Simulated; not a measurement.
## Simulated STM of Ir(110)-(1x2) missing row

What would an STM show on Ir(110)-(1x2) missing row at several biases?

Calculated with an electronic-structure code; plane-wave DFT, PBE-D3(BJ), built-in PAW, in the first sound run; inputs show where later runs differ.

Report form: the programs' logs are mostly left out.

## Step 1: The structure

The cell holds 9 atoms: 9 Ir. Its edges and angles: a = 7.680 Å, b = 2.715 Å, c = 22.431 Å, α = 90.0°, β = 90.0°, γ = 90.0°. Vacuum lies along c.

## Step 2: Relaxing the slab

The structure is relaxed first, because levels and dipoles at a surface follow the positions of the outer atoms.

input.yaml

```yaml
crystal:
  lattice:
    - [7.68, 0.0, 0.0]
    - [0.0, 2.7152900398, 0.0]
    - [0.0, 0.0, 22.4305800795]
  atoms:
    - { symbol: Ir, position: [0.0, 0.0, 0.3789469541] }
    - { symbol: Ir, position: [0.5, 0.0, 0.3789469541] }
    - { symbol: Ir, position: [0.25, 0.5, 0.4394734771] }
    - { symbol: Ir, position: [0.75, 0.5, 0.4394734771] }
    - { symbol: Ir, position: [0.0, 0.0, 0.5] }
    - { symbol: Ir, position: [0.5, 0.0, 0.5] }
    - { symbol: Ir, position: [0.25, 0.5, 0.5605265229] }
    - { symbol: Ir, position: [0.75, 0.5, 0.5605265229] }
    - { symbol: Ir, position: [0.0, 0.0, 0.6210530459] }
kpoints:
  mp_grid: { grid: [4, 10, 1] }
hamiltonian:
  xc: pbe
  dispersion: d3bj
scf:
  occupations: { method: fermi_dirac, width: 0.1 }
  convergence: { dr2_threshold: 1.0e-08 }
efield:
  axis: 3
  dipole_correction: true
  ramp_position: 0.97
  ramp_width: 0.06
relax:
  f_tol: 0.015
  max_steps: 90
  constraints: [{ sites: [0, 1, 2, 3] }]
output:
  write_potential: true
  write_density: true
  volumetric_format: npy
```

Command:

```
$ dft run input.yaml --threads 4 --pin off --max-ram 6144MiB --backend cpu --events-out ev --progress --plain --runs-dir out
```

Elapsed: 44 s, on 4 threads of Intel Xeon 6975P-C (Granite Rapids), shared host; peak memory 1.4 GiB; 2.8 min of CPU time.

The steps of the relaxation:

```tsv
step	energy less that of the first step (eV)	largest force component (eV/Å)
1	0.0000	1.7161
2	-0.1544	0.6831
3	-0.1763	0.1801
4	-0.1770	0.0488
5	-0.1773	0.0105
```

Forces are held to the 4 operations that the run works with; a distortion that breaks them can't arise in this run.

The atoms that moved most (Å):

```tsv
atom	dx	dy	dz	length
Ir9	0.000	0.000	-0.184	0.184
Ir5	0.000	0.000	-0.086	0.086
Ir8	0.009	0.000	-0.026	0.027
Ir7	-0.009	0.000	-0.026	0.027
Ir6	0.000	0.000	0.019	0.019
```

This step gave:

```
energy at zero smearing        : -107414.0355 eV
work function, upper face      : 5.105 eV
work function, lower face      : 4.893 eV
dipole along the normal        : -0.02450 e·Å
step between the vacuum levels : 0.2126 eV
```

The relaxation took 5 steps and lowered the energy by 0.18 eV; the largest force on the free atoms ends at 0.010 eV/Å.

The work function of the upper face is 5.11 eV.

## Step 3: Band densities for the images

This step: plane-wave DFT, PBE-D3(BJ), built-in PAW; Tersoff-Hamann images.

In the Tersoff-Hamann model the current follows the density of the states between the Fermi level and the bias, at the tip's place. That density is a faint tail, so the mesh is dense, empty bands are added and converged tightly, and narrow windows give the spectrum.

input.yaml

```yaml
crystal:
  lattice:
    - [7.68, 0.0, 0.0]
    - [0.0, 2.7152900398, 0.0]
    - [0.0, 0.0, 22.4305800795]
  atoms:
    - { symbol: Ir, position: [0.0, 0.0, 0.3789469541] }
    - { symbol: Ir, position: [0.5, 0.0, 0.3789469541] }
    - { symbol: Ir, position: [0.25, 0.5, 0.4394734771] }
    - { symbol: Ir, position: [0.75, 0.5, 0.4394734771] }
    - { symbol: Ir, position: [0.0, 0.0, 0.4961805247] }
    - { symbol: Ir, position: [0.5, 0.0, 0.5008447307] }
    - { symbol: Ir, position: [0.2488896091, 0.5, 0.5593620867] }
    - { symbol: Ir, position: [0.7511103909, 0.5, 0.5593620867] }
    - { symbol: Ir, position: [0.0, 0.0, 0.6128283344] }
kpoints:
  mp_grid: { grid: [8, 22, 1] }
hamiltonian:
  xc: pbe
  dispersion: d3bj
scf:
  occupations: { method: fermi_dirac, width: 0.05 }
  convergence: { dr2_threshold: 1.0e-09 }
  n_extra_bands: 20
efield:
  axis: 3
  dipole_correction: true
  ramp_position: 0.97
  ramp_width: 0.06
output:
  band_densities:
    - { e_range: [-0.05, 0] }
    - { e_range: [-0.4, 0] }
    - { e_range: [-1.2, 0] }
    - { e_range: [0, 0.05] }
    - { e_range: [0, 0.4] }
    - { e_range: [0, 1.2] }
    - { e_range: [-2.0, -1.8] }
    - { e_range: [-1.8, -1.6] }
    - { e_range: [-1.6, -1.4] }
    - { e_range: [-1.4, -1.2] }
    - { e_range: [-1.2, -1.0] }
    - { e_range: [-1.0, -0.8] }
    - { e_range: [-0.8, -0.6] }
    - { e_range: [-0.6, -0.4] }
    - { e_range: [-0.4, -0.2] }
    - { e_range: [-0.2, 0.0] }
    - { e_range: [0.0, 0.2] }
    - { e_range: [0.2, 0.4] }
    - { e_range: [0.4, 0.6] }
    - { e_range: [0.6, 0.8] }
    - { e_range: [0.8, 1.0] }
    - { e_range: [1.0, 1.2] }
    - { e_range: [1.2, 1.4] }
    - { e_range: [1.4, 1.6] }
    - { e_range: [1.6, 1.8] }
    - { e_range: [1.8, 2.0] }
  band_residual_tolerance: 0.0001
  dos: { projected: true, e_range: [-5, 4] }
  write_potential: true
  write_density: true
  volumetric_format: npy
```

Elapsed: 58 s, on 4 threads; peak memory 3.1 GiB.

This step gave:

* energy at zero smearing: -107414.0320 eV
* work function, upper face: 5.102 eV
* work function, lower face: 4.861 eV
* dipole along the normal: -0.02774 e·Å
* decay constant at -0.05 V: 1.318 Å⁻¹
* decay constant at -0.4 V: 1.250 Å⁻¹
* decay constant at -1.2 V: 1.279 Å⁻¹
* decay constant at +0.05 V: 1.254 Å⁻¹
* decay constant at +0.4 V: 1.158 Å⁻¹
* decay constant at +1.2 V: 1.158 Å⁻¹
* step between the vacuum levels: 0.2407 eV

Tip height over the top atom over a1 and a2. Constant current at the density 3.762e-06 e/Å^3, sample bias +1.2 V.

Ten even steps from '_' (4.23 Å) to '@' (5.30 Å):
```
@@@@@@@@%%%%##**++==::..________..::==++**##%%%%@@@@@@
@@@@@@@@%%%%##**++==::..________..::==++**##%%%%@@@@@@
@@@@@@@@%%%%##**++==::..________..::==++**##%%%%@@@@@@
@@@@@@@@%%%%##**++==::..________..::==++**##%%%%@@@@@@
@@@@@@@@%%%%##**++==::..________..::==++**##%%%%@@@@@@
@@@@@@@@%%%%##**++==::..________..::==++**##%%%%@@@@@@
@@@@@@@@%%%%##**++==::..________..::==++**##%%%%@@@@@@
@@@@@@@@%%%%##**++==::..________..::==++**##%%%%@@@@@@
@@@@@@@@%%%%##**++==::..________..::==++**##%%%%@@@@@@
@@@@@@@@%%%%##**++==::..________..::==++**##%%%%@@@@@@
@@@@@@@@%%%%##**++==::..________..::==++**##%%%%@@@@@@
@@@@@@@@%%%%##**++==::..________..::==++**##%%%%@@@@@@
@@@@@@@@%%%%##**++==::..________..::==++**##%%%%@@@@@@
@@@@@@@@%%%%##**++==::..________..::==++**##%%%%@@@@@@
@@@@@@@@%%%%##**++==::..________..::==++**##%%%%@@@@@@
@@@@@@@@%%%%##**++==::..________..::==++**##%%%%@@@@@@
@@@@@@@@%%%%##**++==::..________..::==++**##%%%%@@@@@@
@@@@@@@@%%%%##**++==::..________..::==++**##%%%%@@@@@@
@@@@@@@@%%%%##**++==::..________..::==++**##%%%%@@@@@@
@@@@@@@@%%%%##**++==::..________..::==++**##%%%%@@@@@@
```
Columns: a1 from 0 to 0.963; rows upwards: a2 from 0 to 0.95.

Tip height over the top atom over a1 and a2. Constant current at the density 1.601e-08 e/Å^3, sample bias -0.05 V.

Ten even steps from '0' (4.34 Å) to '9' (5.16 Å):
```
999999987643100134678999999
999999987643100134678999999
999999987643100134678999999
999999987643100134678999999
999999987643100134678999999
999999987643100134678999999
999999987643100134678999999
999999987643100134678999999
999999987643100134678999999
999999987643100134678999999
999999987643100134678999999
999999987643100134678999999
999999987643100134678999999
999999987643100134678999999
999999987643100134678999999
999999987643100134678999999
999999987643100134678999999
999999987643100134678999999
999999987643100134678999999
999999987643100134678999999
```
Columns: a1 from 0 to 0.963; rows upwards: a2 from 0 to 0.95.

Tip height over the top atom over a1 and a2. Constant current at the density 4.589e-07 e/Å^3, sample bias -0.4 V.

Ten even steps from '_' (4.24 Å) to '@' (5.28 Å):
```
@@@@@@@@%%%%##**++==--..________..--==++**##%%%%@@@@@@
@@@@@@@@%%%%##**++==--..________..--==++**##%%%%@@@@@@
@@@@@@@@%%%%##**++==--..________..--==++**##%%%%@@@@@@
@@@@@@@@%%%%##**++==--..________..--==++**##%%%%@@@@@@
@@@@@@@@%%%%##**++==--..________..--==++**##%%%%@@@@@@
@@@@@@@@%%%%##**++==::..________..::==++**##%%%%@@@@@@
@@@@@@@@%%%%##**++==::..________..::==++**##%%%%@@@@@@
@@@@@@@@%%%%##**++==::..________..::==++**##%%%%@@@@@@
@@@@@@@@%%%%##**++==::..________..::==++**##%%%%@@@@@@
@@@@@@@@%%%%##**++==::..________..::==++**##%%%%@@@@@@
@@@@@@@@%%%%##**++==::..________..::==++**##%%%%@@@@@@
@@@@@@@@%%%%##**++==::..________..::==++**##%%%%@@@@@@
@@@@@@@@%%%%##**++==::..________..::==++**##%%%%@@@@@@
@@@@@@@@%%%%##**++==::..________..::==++**##%%%%@@@@@@
@@@@@@@@%%%%##**++==--..________..--==++**##%%%%@@@@@@
@@@@@@@@%%%%##**++==--..________..--==++**##%%%%@@@@@@
@@@@@@@@%%%%##**++==--..________..--==++**##%%%%@@@@@@
@@@@@@@@%%%%##**++==--..________..--==++**##%%%%@@@@@@
@@@@@@@@%%%%##**++==--..________..--==++**##%%%%@@@@@@
@@@@@@@@%%%%##**++==--..________..--==++**##%%%%@@@@@@
```
Columns: a1 from 0 to 0.963; rows upwards: a2 from 0 to 0.95.

Tip height over the top atom over a1 and a2. Constant current at the density 1.168e-06 e/Å^3, sample bias -1.2 V.

Ten even steps from '0' (4.25 Å) to '9' (5.28 Å):
```
999988765421000012456788999
999988765421000012456788999
999988765421000012456788999
999988765421000012456788999
999988765421000012456788999
999988765421000012456788999
999988765421000012456788999
999988765421000012456788999
999988765421000012456788999
999988765421000012456788999
999988765421000012456788999
999988765421000012456788999
999988765421000012456788999
999988765421000012456788999
999988765421000012456788999
999988765421000012456788999
999988765421000012456788999
999988765421000012456788999
999988765421000012456788999
999988765421000012456788999
```
Columns: a1 from 0 to 0.963; rows upwards: a2 from 0 to 0.95.

Density over a1 and a2. Constant height 5 Å over the top atom, sample bias +1.2 V.

Ten even steps from '_' (0.82 × 1e-6 e/Å³) to '@' (7.85 × 1e-6 e/Å³):
```
@@@@@@%%**++==--::..________________..::--==++**%%@@@@
@@@@@@%%**++==--::..________________..::--==++**%%@@@@
@@@@@@%%**++==--::..________________..::--==++**%%@@@@
@@@@@@%%**++==--::..________________..::--==++**%%@@@@
@@@@%%%%**++==--::..________________..::--==++**%%%%@@
@@@@%%##**++==--::..________________..::--==++**##%%@@
@@@@%%##**++==--::..________________..::--==++**##%%@@
@@@@%%##**++==--::..________________..::--==++**##%%@@
@@@@%%##**++==--::..________________..::--==++**##%%@@
@@@@%%##**++==--::..________________..::--==++**##%%@@
@@@@%%##**++==--::..________________..::--==++**##%%@@
@@@@%%##**++==--::..________________..::--==++**##%%@@
@@@@%%##**++==--::..________________..::--==++**##%%@@
@@@@%%##**++==--::..________________..::--==++**##%%@@
@@@@%%%%**++==--::..________________..::--==++**%%%%@@
@@@@@@%%**++==--::..________________..::--==++**%%@@@@
@@@@@@%%**++==--::..________________..::--==++**%%@@@@
@@@@@@%%**++==--::..________________..::--==++**%%@@@@
@@@@@@%%**++==--::..________________..::--==++**%%@@@@
@@@@@@%%**++==--::..________________..::--==++**%%@@@@
```
Columns: a1 from 0 to 0.963; rows upwards: a2 from 0 to 0.95.

Table of local density of states 4 A over the top atom by energy, zero at the Fermi level; values in e/(Å³ eV):

```tsv
energy (eV)	mean over the cell	over Ir (atom 9)
-1.90	3.7e-6	8.6e-6
-1.70	3.9e-6	9.4e-6
-1.50	3.2e-6	6.3e-6
-1.30	3.9e-6	7.7e-6
-1.10	8.4e-6	1.9e-5
-0.90	9.9e-6	2.1e-5
-0.70	1.2e-5	2.9e-5
-0.50	1.8e-5	4.6e-5
-0.30	1.9e-5	4.7e-5
-0.10	9.2e-6	1.9e-5
-0.03	4.5e-6	7.0e-6
0.03	7.7e-6	1.3e-5
0.10	1.7e-5	4.1e-5
0.30	6.5e-5	1.6e-4
0.50	3.6e-5	9.0e-5
0.70	3.3e-5	7.9e-5
0.90	2.6e-5	6.3e-5
1.10	1.7e-5	3.8e-5
1.30	1.5e-5	2.9e-5
1.50	1.2e-5	2.5e-5
1.70	1.2e-5	2.1e-5
1.90	2.0e-5	4.0e-5
```

States from 0 to 0.4 eV. Table of planar mean of the window's density by height over the top atom:

```tsv
height over the top atom (Å)	planar mean of the window's density (e/Å³)
1.50	0.00404
1.75	0.00244
2.00	0.00144
2.25	8.4e-4
2.50	4.9e-4
2.75	2.8e-4
3.00	1.6e-4
3.25	9.2e-5
3.50	5.2e-5
3.75	2.9e-5
4.00	1.6e-5
4.25	9.2e-6
4.50	5.1e-6
4.75	2.8e-6
5.00	1.6e-6
5.25	8.7e-7
5.50	4.9e-7
5.75	2.7e-7
6.00	1.5e-7
6.25	8.3e-8
6.50	4.7e-8
6.75	2.6e-8
7.00	1.5e-8
```

Projected DOS per atom over height of the atomic layer and energy from the Fermi level. Layers: Ir2 Ir2 Ir2 Ir2 Ir from below.

Ten even steps from '_' (0.15 states/eV) to '@' (2.01 states/eV), each cell a mean:
```
__________
__________
__________
__________
__________
______..__
..::::::::
******++++
##++**++##
@@****##**
@@**==%%##
##==--****
%%====##**
##==--++**
@@==--==@@
##--==++%%
##==++%%%%
######%%##
##****##**
++++++==++
++**====++
--++--====
```
Columns: height of the atomic layer (Å) from 8.5 to 13.7 (not evenly spaced); rows upwards: energy from the Fermi level (eV) from -4.97 to 3.92.

Band density in the ca plane at fractional y = 0.000, with atoms of Ir within 0.2 Å of it.

Ten steps, logarithmic in the rise over the least value, from '0' (0.00 × 1e-2 Å⁻³) to '9' (4.80 × 1e-2 Å⁻³), each cell a mean:
```
00000000000013678862157775215777642000000000
00000000000014677751136775203676642100000000
00000000000013455520013443101345432000000000
00000000000012333211111111111123321000000000
00000000000011111112211001222112110000000000
00000000000012221122210001222111100000000000
00000000000123443211211221111100000000000000
00000000001235666531014663110000000000000000
00000000001246888973136885421000000000000000
00000000001247899984268888642000000000000000
00000000001347899984278888742000000000000000
00000000001246899984256886531000000000000000
00000000001235777752025774210000000000000000
00000000000124554311112442100000000000000000
00000000000112222112210111121111000000000000
00000000000011111122211001222111110000000000
00000000000011222112111011121112211000000000
00000000000012444310112332100134431000000000
00000000000013577641025664102566542100000000
00000000000014688862147775214777642100000000
00000000000012577751156765214676642000000000
```
Columns run along c (16.0 Å, from fractional 0.12 to 0.84 of the cell), rows up along a (7.7 Å). Atoms in or near the plane, at fractional coordinates: Ir at (0.38, 0.00), Ir at (0.38, 0.50), Ir at (0.50, 0.00), Ir at (0.50, 0.50), Ir at (0.61, 0.00).

Band density in the ca plane at fractional y = 0.000, with atoms of Ir within 0.2 Å of it.

Values in Å⁻³, 11 rows by 16 columns, each cell a mean:
```
0.00 0.00 0.00 0.00 0.01 0.16 0.17 0.01 0.10 0.03 0.10 0.15 0.03 0.00 0.00 0.00
0.00 0.00 0.00 0.00 0.01 0.04 0.02 0.01 0.02 0.01 0.01 0.04 0.01 0.00 0.00 0.00
0.00 0.00 0.00 0.00 0.00 0.01 0.01 0.01 0.00 0.01 0.01 0.01 0.00 0.00 0.00 0.00
0.00 0.00 0.00 0.00 0.01 0.03 0.01 0.01 0.02 0.01 0.01 0.00 0.00 0.00 0.00 0.00
0.00 0.00 0.00 0.00 0.02 0.16 0.15 0.01 0.11 0.04 0.00 0.00 0.00 0.00 0.00 0.00
0.00 0.00 0.00 0.00 0.02 0.19 0.21 0.03 0.15 0.09 0.01 0.00 0.00 0.00 0.00 0.00
0.00 0.00 0.00 0.00 0.02 0.11 0.09 0.01 0.09 0.02 0.00 0.00 0.00 0.00 0.00 0.00
0.00 0.00 0.00 0.00 0.00 0.01 0.01 0.01 0.01 0.01 0.01 0.00 0.00 0.00 0.00 0.00
0.00 0.00 0.00 0.00 0.00 0.01 0.01 0.01 0.00 0.01 0.01 0.01 0.00 0.00 0.00 0.00
0.00 0.00 0.00 0.00 0.01 0.08 0.05 0.01 0.05 0.01 0.03 0.07 0.02 0.00 0.00 0.00
0.00 0.00 0.00 0.00 0.01 0.15 0.17 0.02 0.11 0.03 0.11 0.16 0.03 0.00 0.00 0.00
```
Columns run along c (16.0 Å, from fractional 0.12 to 0.84 of the cell), rows up along a (7.7 Å). Atoms in or near the plane, at fractional coordinates: Ir at (0.38, 0.00), Ir at (0.38, 0.50), Ir at (0.50, 0.00), Ir at (0.50, 0.50), Ir at (0.61, 0.00).

(Continued in part 2 of 2.)

[Logs are printed without paths, hosts, clocks, repeated set-up lines and the standing remarks that a program may print on its own settings, such as how far it seeks lower states.]

[Hosts, paths, dates, database ids (printed as entryN), source tags and the programs' standing remarks are cut or masked in the printed files.]
